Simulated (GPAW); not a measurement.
# MgSe (honeycomb monolayer): G0W0 on several meshes in GPAW

Aim: the GW shift of MgSe (honeycomb monolayer) against the k mesh.

Calculated with GPAW 26.7.0; PBE and many-body steps on it, plane waves.

## (1) The starting structure

The cell holds 2 atoms: 1 Mg and 1 Se. Its edges and angles: a = 4.313 Å, b = 4.313 Å, c = 11.400 Å, α = 90.0°, β = 90.0°, γ = 120.0°. Vacuum lies along c.

Coordinates:

```xyz
2
Lattice="4.3130 0.0000 0.0000 -2.1565 3.7351 0.0000 0.0000 0.0000 11.4000" Properties=species:S:1:pos:R:3
Mg    0.0000    2.4901    5.6918
Se    2.1565    1.2450    5.7081
```

The structure was relaxed with PBE. The runs that relaxed it are not among those shown.

## (2) Empty states on the mesh, 6×6×1 mesh, 308 bands

This step: GPAW 26.7.0; DFT, PBE, plane waves, PAW.

The sums over transitions need many empty states on a uniform mesh; this step solves for them.

File run.py:

```python
import json
import numpy as np
from gpaw.mpi import world
from gpaw import GPAW

calc = GPAW('gs.gpw').fixed_density(kpts={'size': (6, 6, 1), 'gamma': True},
    parallel={'domain': 1, 'band': 1},
    txt='nscf.txt')
calc.diagonalize_full_hamiltonian(nbands=308)
calc.write('full.gpw', mode='all')
res = {}
kpts = calc.get_ibz_k_points()
res['kpts'] = kpts
res['eigenvalues'] = [calc.get_eigenvalues(kpt=k) for k in range(len(kpts))]
res['n_electrons'] = calc.get_number_of_electrons()

if world.rank == 0:
    with open('result.json', 'w') as f:
        json.dump(res, f, default=lambda x: x.tolist())
```

Run with:

```bash
$ mpirun -n 4 gpaw python run.py
```

Numbers of over 12 decimals in the logs are rounded to 6 here.

The program printed:

```text
Diagonalizing LCAO Hamiltonian
Converting LCAO to pw mode
convergence criteria:
- Maximum integral of absolute [eigenst]ate change: 4e-08 eV^2 / valence electron
maximum number of iterations: 100

SCF iterations
|iter     |     time |      energy | eigst |  dens |
|iter:   1|  |             | +0.99 |       |
|iter:   2|  |             | +0.73 |       |
|iter:   3|  |             | -0.25 |       |
[...]
|iter:  10|  |             | -6.46 |       |
|iter:  11|  |             | -6.93 |       |
|iter:  12|  |             | -7.40c|       |
SCF steps: 12
  __  _  _
 | _ |_)|_||  |
 |__||  | ||/\| - 26.7.0

Input parameters:
  mode=PW(ecut=450.000000),
  convergence={'density': 1e-06, 'bands': -3},
  gpts=array([24, 24, 56]),
  kpts=MonkhorstPack(size=(6, 6, 1), gamma=True),
  maxiter=100,
  nbands=15,
  occupations=Occupations(name='fermi-dirac', width=0.001, fixmagmom=False),
  parallel={'domain': 1, 'band': 1},
  xc=XC(name='PBE')
Matrix size: 3993x3993
# Writing to full.gpw (mode='all')
  [... matrices ...]

timing:  # [seconds]
  Total: 109.580  # ━━━━━━━━━━━━━━━━━━━━━━━━━━━━━━━━━━━━━━━━━━━━━━━━━━━━━━━━━
```

The job ended after 1.9 min (4 MPI ranks of Arm Neoverse V1, shared host; peak memory 5.3 GiB).

Numbers from this step:

```
gap                                                           : 2.714 eV
k of the valence top                                          : 0.3333, 0.3333, 0
k of the conduction bottom                                    : 0, 0, 0
least direct gap                                              : 3.228 eV
k points computed                                             : 7
lowest point of the top converged band, above the valence top : 80.2552 eV
```

On this mesh the gap is 2.714 eV.

## (3) 6×6×1

G0W0 replaces the xc potential by the self-energy, built once from these orbitals. Only a window of levels is corrected, while the sums run over the empty bands that the input names.

This step: G0W0 on PBE, plane waves, PAW.

File run.py:

```python
import json
import numpy as np
from gpaw.mpi import world
from gpaw.response.g0w0 import G0W0

gw = G0W0('full.gpw',
    filename='gw',
    kpts=[0, 4],
    bands=(6, 10),
    ecut=24,
    nbands=49,
    truncation='2D',
    integrate_gamma='sphere',
    q0_correction=True,
    frequencies={'type': 'nonlinear', 'domega0': 0.15, 'omega2': 15.0},
    eta=0.1,
    nblocksmax=True)
gw.calculate()
res = {mode: {k: v for k, v in r.items() if k != 'sigma_eskwn'}
       for mode, r in gw.all_results.items()}

if world.rank == 0:
    with open('result.json', 'w') as f:
        json.dump(res, f, default=lambda x: x.tolist())
```

Run with:

```bash
$ mpirun -n 4 gpaw python run.py
```

The program printed:

```text
Using integrator: PointIntegrator
NonLinearFrequencyDescriptor(from 0.000 to 99.497 eV, 178 points)
Nonperiodic BCs:  [False False  True]
Using integrator: PointIntegrator
NonLinearFrequencyDescriptor(from 0.000 to 99.497 eV, 178 points)
Nonperiodic BCs:  [False False  True]
Applying analytical 2D correction to W:
    Evaluating Gamma point contribution to W on a 17x17x1 grid
  ___  _ _ _
 |   || | | |
 | | || | | |
 |__ ||_____|
 |___|

BZ k-points: Symmetries present (total): 6

  [... matrices ...]
36 k-points: 6 x 6 x 1 Monkhorst-Pack grid + [1/12,1/12,0.000000]
7 k-points in the irreducible part of the Brillouin zone
       k-points in crystal coordinates                weights
   0:     0.00000000    0.00000000    0.00000000          1/36
   1:     0.16666667    0.00000000    0.00000000          6/36
   2:     0.33333333   -0.16666667    0.00000000          6/36
   3:     0.33333333    0.00000000    0.00000000          6/36
   4:     0.33333333    0.33333333    0.00000000          2/36
   5:     0.50000000    0.33333333    0.00000000         12/36
   6:     0.50000000    0.50000000    0.00000000          3/36

Distributing spins, k-points and bands (1 x 2 x 4) over 1 process
Number of blocks: 4

Quasi particle states:
k-points (IBZ indices): [0, 4]
Band range: (6, 10)
  [... matrices ...]
Computational parameters:
Plane wave cut-off: 24 eV
Number of bands: 49
Coulomb cutoff: 2D
Broadening: 0.1 eV

fxc modes: GW
Kernel: RPA
Using full-frequency real axis integration
Summing all q:

Calculating screened Coulomb potential
2D Coulomb truncation
NonLinearFrequencyDescriptor(from 0.000 to 99.497 eV, 178 points)
Removing empty qpoint cache files...

Calculating chi0 body with:
    Ground state adapter containing:
    Number of spins: 1
    Number of kpoints: 36
    Number of irreducible kpoints: 7
    Number of completely occupied states: 8
    Number of partially occupied states: 8
    Occupied states memory: 3.9375 M / cpu

    Linear response parametrization:
    q_c: [1.3877787807814457e-17, 1.3877787807814457e-17, 0.0]
    Number of frequency points: 178
    Planewave cutoff: 24.0
    Number of bands: 49
    Number of planewaves: 51
    Broadening (eta): 0.1
    comm.size: 4
    kncomm.size: 1
    blockcomm.size: 4

    Memory estimate of potentially large arrays:
        chi0_wGG: 1.766121 M / cpu
Integrating chi0 body.

Symmetries of q_c:
    Direct symmetries (Uq -> q): 6
    Indirect symmetries (TUq -> q): 6
In total 12 allowed symmetries.

  [... matrices ...]
7 groups of equivalent kpoints. 80.555556% reduction.

Integral kind: spectral function
Integrating chi0 head and wings.

Symmetries of q_c:
    Direct symmetries (Uq -> q): 6
    Indirect symmetries (TUq -> q): 6
In total 12 allowed symmetries.

  [... matrices ...]
7 groups of equivalent kpoints. 80.555556% reduction.

Integral kind: spectral function wings

Calculating chi0 body with:
    Ground state adapter containing:
    Number of spins: 1
    Number of kpoints: 36
    Number of irreducible kpoints: 7
    Number of completely occupied states: 8
    Number of partially occupied states: 8
[... the further q-points ...]

Results:
f:      Occupation numbers
eps:     KS-eigenvalues [eV]
vxc:     KS vxc [eV]
exx:     Exact exchange [eV]
sigma:   Self-energies [eV]
dsigma:  Self-energy derivatives
Z:       Renormalization factors
qp:      QP-energies [eV]

k-point 0 (0): (0.000, 0.000, 0.000)                GW
band       f     eps     vxc     exx   sigma  dsigma       Z      qp
                                                                   GW
   6   1.000  -3.940 -14.409 -17.335   1.721  -0.247   0.802  -4.906
   7   1.000  -3.940 -14.409 -17.335   1.721  -0.247   0.802  -4.906
   8   0.000  -0.713  -8.475  -5.091  -1.907  -0.183   0.846   0.536
   9   0.000   1.743  -3.007  -1.298  -1.067  -0.114   0.898   2.319

k-point 1 (4): (0.333, 0.333, 0.000)                GW
band       f     eps     vxc     exx   sigma  dsigma       Z      qp
                                                                   GW
   6   1.000  -5.393 -12.520 -16.086   1.859  -0.304   0.767  -6.701
   7   1.000  -3.427 -13.064 -16.278   1.697  -0.269   0.788  -4.622
   8   0.000   1.538  -6.473  -2.939  -2.128  -0.217   0.822   2.694
   9   0.000   2.888  -9.428  -5.302  -2.190  -0.268   0.789   4.415
```

Elapsed: 22 s, on 4 MPI ranks; peak memory 1.2 GiB; 88 s of CPU time.

Numbers from this step:

```
G0W0 gap on the points computed              : 5.159 eV
least direct G0W0 gap on the computed points : 5.442 eV
Z at the valence top                         : 0.7881
Z at the conduction bottom                   : 0.8456
starting gap on the mesh                     : 2.714 eV
k of the valence top                         : 0.3333, 0.3333, 0
k of the conduction bottom                   : 0, 0, 0
```

The gap on the mesh goes from 2.71 eV to 5.16 eV, a correction of +2.44 eV.

## (4) Empty states on the mesh, 9×9×1 mesh, 59 bands

This step: DFT, PBE, plane waves, PAW.

File run.py:

```python
import json
import numpy as np
from gpaw.mpi import world
from gpaw import GPAW

calc = GPAW('gs.gpw').fixed_density(kpts={'size': (9, 9, 1), 'gamma': True},
    nbands=68,
    convergence={'bands': 59},
    txt='nscf.txt')
calc.write('full.gpw', mode='all')
res = {}
kpts = calc.get_ibz_k_points()
res['kpts'] = kpts
res['eigenvalues'] = [calc.get_eigenvalues(kpt=k) for k in range(len(kpts))]
res['n_electrons'] = calc.get_number_of_electrons()

if world.rank == 0:
    with open('result.json', 'w') as f:
        json.dump(res, f, default=lambda x: x.tolist())
```

Run with:

```bash
$ mpirun -n 4 gpaw python run.py
```

The program printed:

```text
Diagonalizing LCAO Hamiltonian
Converting LCAO to pw mode
convergence criteria:
- Maximum integral of absolute [eigenst]ate change: 4e-08 eV^2 / valence electron
maximum number of iterations: 100

SCF iterations
|iter     |     time |      energy | eigst |  dens |
|iter:   1|  |             | +3.93 |       |
|iter:   2|  |             | +2.59 |       |
|iter:   3|  |             | +1.53 |       |
[...]
|iter:  12|  |             | -6.27 |       |
|iter:  13|  |             | -6.86 |       |
|iter:  14|  |             | -7.45c|       |
SCF steps: 14
  __  _  _
 | _ |_)|_||  |
 |__||  | ||/\| - 26.7.0

Input parameters:
  mode=PW(ecut=450.000000),
  convergence={'bands': 59},
  gpts=array([24, 24, 56]),
  kpts=MonkhorstPack(size=(9, 9, 1), gamma=True),
  maxiter=100,
  nbands=68,
  occupations=Occupations(name='fermi-dirac', width=0.001, fixmagmom=False),
  parallel={},
  xc=XC(name='PBE')
# Writing to full.gpw (mode='all')
  [... matrices ...]

timing:  # [seconds]
  Total: 0.065  # ━━━━━━━━━━━━━━━━━━━━━━━━━━━━━━━━━━━━━━━━━━━━━━━━━━━━━━━━━━━
```

It took 22 s on 4 MPI ranks; peak memory 0.86 GiB; 89 s of CPU time.

This step gave:

* gap: 2.714 eV
* k of the valence top: 0.3333, 0.3333, 0
* k of the conduction bottom: 0, 0, 0
* least direct gap: 3.228 eV
* k points computed: 12
* lowest point of the top converged band, above the valence top: 24.84 eV

On this mesh the gap is 2.714 eV.

## (5) 9×9×1

This step: G0W0 on PBE, plane waves, PAW.

File run.py:

```python
import json
import numpy as np
from gpaw.mpi import world
from gpaw.response.g0w0 import G0W0

gw = G0W0('full.gpw',
    filename='gw',
    kpts=[0, 6],
    bands=(6, 10),
    ecut=24,
    nbands=49,
    truncation='2D',
    integrate_gamma='sphere',
    q0_correction=True,
    frequencies={'type': 'nonlinear', 'domega0': 0.15, 'omega2': 15.0},
    eta=0.1,
    nblocksmax=True)
gw.calculate()
res = {mode: {k: v for k, v in r.items() if k != 'sigma_eskwn'}
       for mode, r in gw.all_results.items()}

if world.rank == 0:
    with open('result.json', 'w') as f:
        json.dump(res, f, default=lambda x: x.tolist())
```

Run with:

```bash
$ mpirun -n 4 gpaw python run.py
```

The program printed:

```text
Using integrator: PointIntegrator
NonLinearFrequencyDescriptor(from 0.000 to 99.497 eV, 178 points)
Nonperiodic BCs:  [False False  True]
Using integrator: PointIntegrator
NonLinearFrequencyDescriptor(from 0.000 to 99.497 eV, 178 points)
Nonperiodic BCs:  [False False  True]
Applying analytical 2D correction to W:
    Evaluating Gamma point contribution to W on a 11x11x1 grid
  ___  _ _ _
 |   || | | |
 | | || | | |
 |__ ||_____|
 |___|

BZ k-points: Symmetries present (total): 6

  [... matrices ...]
81 k-points: 9 x 9 x 1 Monkhorst-Pack grid
12 k-points in the irreducible part of the Brillouin zone
       k-points in crystal coordinates                weights
   0:     0.00000000    0.00000000    0.00000000          1/81
   1:     0.11111111    0.00000000    0.00000000          6/81
   2:     0.22222222   -0.11111111    0.00000000          6/81
[...]
9:     0.44444444    0.00000000    0.00000000          6/81
          ...
  11:     0.44444444    0.44444444    0.00000000          6/81

Distributing spins, k-points and bands (1 x 2 x 4) over 1 process
Number of blocks: 4

Quasi particle states:
k-points (IBZ indices): [0, 6]
Band range: (6, 10)
  [... matrices ...]
Computational parameters:
Plane wave cut-off: 24 eV
Number of bands: 49
Coulomb cutoff: 2D
Broadening: 0.1 eV

fxc modes: GW
Kernel: RPA
Using full-frequency real axis integration
Summing all q:

Calculating screened Coulomb potential
2D Coulomb truncation
NonLinearFrequencyDescriptor(from 0.000 to 99.497 eV, 178 points)
Removing empty qpoint cache files...

Calculating chi0 body with:
    Ground state adapter containing:
    Number of spins: 1
    Number of kpoints: 81
    Number of irreducible kpoints: 12
    Number of completely occupied states: 8
[...]
q_c: [0.0, 0.0, 0.0]
    Number of frequency points: 178
    Planewave cutoff: 24.0
    Number of bands: 49
    Number of planewaves: 51
    Broadening (eta): 0.1
    comm.size: 4
    kncomm.size: 1
    blockcomm.size: 4

    Memory estimate of potentially large arrays:
        chi0_wGG: 1.766121 M / cpu
Integrating chi0 body.

Symmetries of q_c:
    Direct symmetries (Uq -> q): 6
    Indirect symmetries (TUq -> q): 6
In total 12 allowed symmetries.

  [... matrices ...]
12 groups of equivalent kpoints. 85.185185% reduction.

Integral kind: spectral function
Integrating chi0 head and wings.

Symmetries of q_c:
    Direct symmetries (Uq -> q): 6
    Indirect symmetries (TUq -> q): 6
In total 12 allowed symmetries.

  [... matrices ...]
12 groups of equivalent kpoints. 85.185185% reduction.

Integral kind: spectral function wings

Calculating chi0 body with:
    Ground state adapter containing:
    Number of spins: 1
    Number of kpoints: 81
    Number of irreducible kpoints: 12
    Number of completely occupied states: 8
    Number of partially occupied states: 8
    Occupied states memory: 3.9375 M / cpu

[... the further q-points ...]

Results:
f:      Occupation numbers
eps:     KS-eigenvalues [eV]
vxc:     KS vxc [eV]
exx:     Exact exchange [eV]
sigma:   Self-energies [eV]
dsigma:  Self-energy derivatives
Z:       Renormalization factors
qp:      QP-energies [eV]

k-point 0 (0): (0.000, 0.000, 0.000)                GW
band       f     eps     vxc     exx   sigma  dsigma       Z      qp
                                                                   GW
   6   1.000  -3.940 -14.409 -17.326   1.727  -0.259   0.794  -4.885
   7   1.000  -3.940 -14.409 -17.326   1.727  -0.259   0.794  -4.885
   8   0.000  -0.713  -8.475  -5.104  -1.915  -0.200   0.833   0.501
[...]
k-point 1 (6): (0.333, 0.333, 0.000)                GW
band       f     eps     vxc     exx   sigma  dsigma       Z      qp
                                                                   GW
[...]
8   0.000   1.538  -6.473  -2.939  -2.135  -0.220   0.820   2.685
   9   0.000   2.888  -9.428  -5.302  -2.202  -0.266   0.790   4.407
```

Elapsed: 61 s, on 4 MPI ranks; peak memory 1.7 GiB.

Numbers from this step:

```
G0W0 gap on the points computed              : 5.115 eV
least direct G0W0 gap on the computed points : 5.385 eV
Z at the valence top                         : 0.7904
Z at the conduction bottom                   : 0.8332
starting gap on the mesh                     : 2.714 eV
k of the valence top                         : 0.3333, 0.3333, 0
k of the conduction bottom                   : 0, 0, 0
```

Against G0W0 in GPAW (6×6×1 mesh, 49 bands, screening to 24 eV, full frequency, Hilbert transform), the gap moves by −0.043 eV.

## (6) Side by side

Times are wall times on 4 MPI ranks of Arm Neoverse V1, shared host, good to a factor of about two.

| run | mesh | bands | screening cutoff (eV) | DFT gap (eV) | gap on the mesh (eV) | direct (eV) | time |
| --- | --- | --- | --- | --- | --- | --- | --- |
| 6×6×1 | 6×6×1 | 49 | 24 | 2.714 | 5.159 | 5.442 | 22 s |
| 9×9×1 | 9×9×1 | 49 | 24 | 2.714 | 5.115 | 5.385 | 61 s |

## (7) Results

```yaml
6x6x1: 5.159 eV
9x9x1: 5.115 eV
known_limits: not at the basis limit; no spin-orbit coupling
```

**Reading.** 9×9×1: −0.043 eV against 6×6×1. Bands and cutoff are finite, so the gap is not at the basis limit. The miss can reach some tenths of an eV and take either sign; the mesh is an error of its own. These stock PAW sets were not made for GW; the filled d or f shell of Se lies in the frozen core, which bears on start and correction. In the G0W0 runs levels were corrected at 2 k points alone, so a gap called «on the mesh» is the least over those, and an edge elsewhere would be missed. Mesh or cutoff lie under what a gap needs, so these runs test behaviour and cost; their gaps are not to be quoted. The many-body steps are scalar-relativistic: spin-orbit coupling is not in them.

[Paths, hosts, dates, memory and timing lines, banners, echoed tables and standing remarks are left out of the program output.]

[Logs are printed without paths, hosts, clocks, repeated set-up lines and the standing remarks that a program may print on its own settings, such as how far it seeks lower states.]

[Runs of the session that timed out or met a known fault of the program may be left out.]

[Hosts, paths, dates, database ids (printed as entryN), source tags and the programs' standing remarks are cut or masked in the printed files.]
